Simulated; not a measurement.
# Band gap of ZrSe2 (1T monolayer) from density functionals to GW, part 2 of 2

Aim: the gap of ZrSe2 (1T monolayer) at several levels of theory on one structure, with the time that each takes.

Density functionals, hybrids and G0W0, plane waves, PAW. Known limits of the many-body steps: finite bands, screening cutoff and k mesh; no spin-orbit coupling in G0W0; screening cutoff under 40 eV in some runs.

So far. Step 4 (HSE06 on the 6×6×1 mesh): Over mesh and listed points the gap is 1.024 eV, from k = Γ to k = (0.500, 0.000, 0.000). The least direct gap found is 1.831 eV, at k = Γ. HSE06 against LDA: 1.024 − 0.293 = +0.731 eV. The runs also differ in occupations, so how much of this comes from the functional alone is not known. Step 5 (G0W0@LDA, 6×6×1 mesh, 418 empty bands, screening to 65 …): Over 6 of 7 irreducible mesh points the G0W0 gap is 1.016 eV, from k = Γ to k = (0.000, -0.500, 0.000).

In doubt: masses and optical values from hybrid runs of this build are listed as unsure (step 6), which bears on the screening that GW takes from such a start.

## 6. G0W0@HSE06, 6×6×1 mesh, 194 empty bands, screening to 39 eV, PAW set soft_1 files

This step: G0W0 on HSE06, plane waves, PAW; PAW set soft_1.

Contents of input.yaml:

```yaml
crystal:
  lattice:
    - [3.7183383315, 0.0, 0.0]
    - [-1.8591691658, 3.220175455, 0.0]
    - [0.0, 0.0, 29.4]
  atoms:
    - { symbol: Zr, position: [0.0, 0.0, 0.5] }
    - { symbol: Se, position: [0.3333333333, 0.6666666667, 0.5531124718] }
    - { symbol: Se, position: [0.6666666667, 0.3333333333, 0.4468875282] }
  periodic: [true, true, false]
kpoints:
  mp_grid: { grid: [6, 6, 1] }
hamiltonian:
  xc: hse06
  pseudopotentials: { kind: paw, paw: { folder: soft_1 } }
scf:
  occupations: { method: fixed }
gw:
  n_empty_bands: 194
  ecut_chi: 39
  qp_bands: [v2, c2]
  qp_kpoints: band_edges
  screening: { model: contour_deformation }
```

Command:

```bash
$ dft run input.yaml --threads 4 --pin off --max-ram 17510MiB --backend cpu --events-out ev --progress --plain --runs-dir out
```

Numbers of over 12 decimals in the logs are rounded to 6 here.

The log of the run:

```text
[...]
Crystal: 3 atoms, lattice volume = 352.027 Å³
Basis set: ecut = 420 eV, 6879 PW (Γ)
Bands: 27, of which v1, the nominal top of the filled ones, is band 22 counted from 1 (21 counted from 0)
Symmetry: 12 space group operations
[...]
k-points: 7 of 36
[...]
SCF iter   7: F=-15126.022521 eV  HF=-15126.022528 eV  |F-HF|=6.91e-6  |Δ(HF+E_count)|=   1.53e-5  Δρ=3.58e-5  dr2=6.20e-6  ethr=7.50e-8  ⟨swp⟩=3.4  Hψ=509  notcnv=0  defer=1
[...]
1    23     -4.2416    -9.9695    -3.9556   -14.5891  0.7432    -3.5603    -3.5776  root
     1    24     -3.3085   -10.6919    -4.2621   -15.6429  0.7282    -2.5982    -2.6196  root
[...]
5    21     -8.4288   -17.2446     2.1880   -15.1886  0.7211    -8.2972    -8.2968  root
     5    22     -7.7797   -17.3166     2.1854   -15.2355  0.7319    -7.6758    -7.6754  root
     5    23     -4.0139   -10.0043    -3.8615   -14.5087  0.7396    -3.3540    -3.3710  root
     5    24     -2.6958   -10.1691    -4.6003   -15.4233  0.7196    -2.0236    -2.0419  root
[key lines of the parts left out:]
Free energy (F): -15131.660552 eV
Fermi energy:    -6.009487 eV
```

Run time: 3.6 min. Hardware: 4 threads of Arm Neoverse V2, shared host; peak memory 8.4 GiB.

Numbers from this step:

| Item | Value |
| --- | --- |
| bands summed | 216 |
| plane waves in the screening matrix | 167 |
| G0W0 gap over the corrected points | 1.461 eV |
| k of the valence top | 0, 0, 0 |
| k of the conduction bottom | 0, -0.5, 0 |
| starting gap on the mesh | 1.024 eV |
| Z at the valence top | 0.7581 |
| Z at the conduction bottom | 0.7504 |
| least direct G0W0 gap over the corrected points | 2.329 eV |

Over 6 of 7 irreducible mesh points the G0W0 gap is 1.461 eV, from k = Γ to k = (0.000, -0.500, 0.000). The HSE06 gap of this run on the mesh is 1.024 eV. The two states that bound the G0W0 gap lie that far apart at the start, so the correction of the gap is 1.461 − 1.024 = +0.437 eV. G0W0@HSE06 against G0W0@LDA with 440 bands: 1.461 − 1.016 = +0.445 eV. The runs also differ in empty bands (418 and 194) and screening cutoff (eV) (65.0 and 39), so how much of this comes from the start alone is not known.

## 7. The ladder

Each gap is the least one over the points named; times are wall times on shared hosts, not benchmarks. A G0W0 time includes the run's own self-consistent start. Runs with listed points see these and the mesh alone, so an edge that moves elsewhere is missed. Rows marked * are further runs, not shown as steps, whose inputs differ from the G0W0 step on the same start in the columns given; solver thresholds can differ too. Symmetry makes (0.500, 0.000, 0.000) and (0.000, -0.500, 0.000) one point.

```
     level   mesh       files, cutoff  bands summed, screening                          points  gap (eV)  valence top       conduction bottom  least direct gap (eV)     time
       LDA  6×6×1  soft_1 PAW, 420 eV                        -                   mesh and path     0.293            Γ   (0.500, 0.000, 0.000)                  1.000    2.8 s
   LDA+SOC  6×6×1  soft_1 PAW, 420 eV                        -          mesh and listed points     0.132            Γ   (0.500, 0.000, 0.000)                  0.832     10 s
     HSE06  6×6×1  soft_1 PAW, 420 eV                        -          mesh and listed points     1.024            Γ   (0.500, 0.000, 0.000)                  1.831     60 s
 G0W0@LDA*  6×6×1  soft_1 PAW, 420 eV               194, 36 eV  6 of 7 irreducible mesh points     0.924            Γ  (0.000, -0.500, 0.000)                  1.708     32 s
  G0W0@LDA  6×6×1  soft_1 PAW, 420 eV               440, 65 eV  6 of 7 irreducible mesh points     1.016            Γ  (0.000, -0.500, 0.000)                  1.827  2.3 min
G0W0@HSE06  6×6×1  soft_1 PAW, 420 eV               216, 39 eV  6 of 7 irreducible mesh points     1.461            Γ  (0.000, -0.500, 0.000)                  2.329  3.6 min
```

## 8. Summary of results

```yaml
lda_over_mesh_and_path: 0.293 eV
lda_soc_over_mesh_and_listed_points: 0.132 eV
hse06_over_mesh_and_listed_points: 1.024 eV
g0w0_lda_440_bands_6x6x1_over_6_of_7_irreducible_mesh_points: 1.016 eV
g0w0_hse06_over_6_of_7_irreducible_mesh_points: 1.461 eV
known_limits: finite bands, screening cutoff and k mesh; no spin-orbit coupling in G0W0; screening cutoff under 40 eV in some runs
```

In words: The rows run from 0.132 eV (LDA+SOC) to 1.461 eV (G0W0@HSE06). They differ in bands and screening cutoff of G0W0 and the points over which the gap was sought as well as in level, so only pairs that share these are like for like. LDA+SOC against LDA: 0.132 − 0.293 = −0.161 eV, with the same mesh, set of files (read in its fully relativistic form for the spin-orbit run) and cutoff, and both edges at the same k points. The spin-orbit run sees mesh and listed points alone, so its gap is an upper bound: the coupling can move an edge off these points, and the change over the zone, its sign included where it is small, is not known. G0W0@LDA (440 bands, 6×6×1) moves the gap of its own start on the mesh by 1.016 − 0.293 = +0.723 eV, between the same two levels. Both edges that LDA shows over mesh and path lie at k points where levels were corrected. Levels at other points were not corrected, so a lower G0W0 gap elsewhere in the zone is not ruled out. G0W0@HSE06 moves the gap of its own start on the mesh by 1.461 − 1.024 = +0.437 eV, between the same two levels. Both edges that HSE06 shows over mesh and listed points lie at k points where levels were corrected. Levels at other points were not corrected, so a lower G0W0 gap elsewhere in the zone is not ruled out. What spin-orbit coupling does to the G0W0 levels was not computed, so no sum with the G0W0 gap is formed. For G0W0@LDA: from 194 bands and 36 eV to 440 bands and 65 eV the gap moves by 1.016 − 0.924 = +0.092 eV; bands and screening cutoff rise together, so their parts are not told apart. Two runs can't test a law of convergence, so the limit is not known. The other G0W0 rows are shown at one basis each (216 bands), so their distance from the limit is not known here. The G0W0 runs are scalar-relativistic. No pair of G0W0 runs that differ in the mesh alone is shown (6×6×1 is a supercell whose nearest images lie 22 Å apart), so the error from the mesh is not known here. G0W0 is shown with one set of atomic data (soft_1 PAW), so the error from the files is not known here. A screening cutoff under 40 eV is crude: G0W0@HSE06 with 216 bands at 39 eV and G0W0@LDA with 194 bands at 36 eV.

[Paths, hosts, dates, memory and timing lines, banners, echoed tables and standing remarks are left out of the program output.]

[Logs are printed without paths, hosts, clocks, repeated set-up lines and the standing remarks that a program may print on its own settings, such as how far it seeks lower states.]

[Runs of the session that timed out or met a known fault of the program may be left out.]

[Cells called generated may have been cut or substituted from an entry of the Crystallography Open Database or the Materials Project.]

[Hosts, paths, dates, database ids (printed as entryN), source tags and the programs' standing remarks are cut or masked in the printed files.]
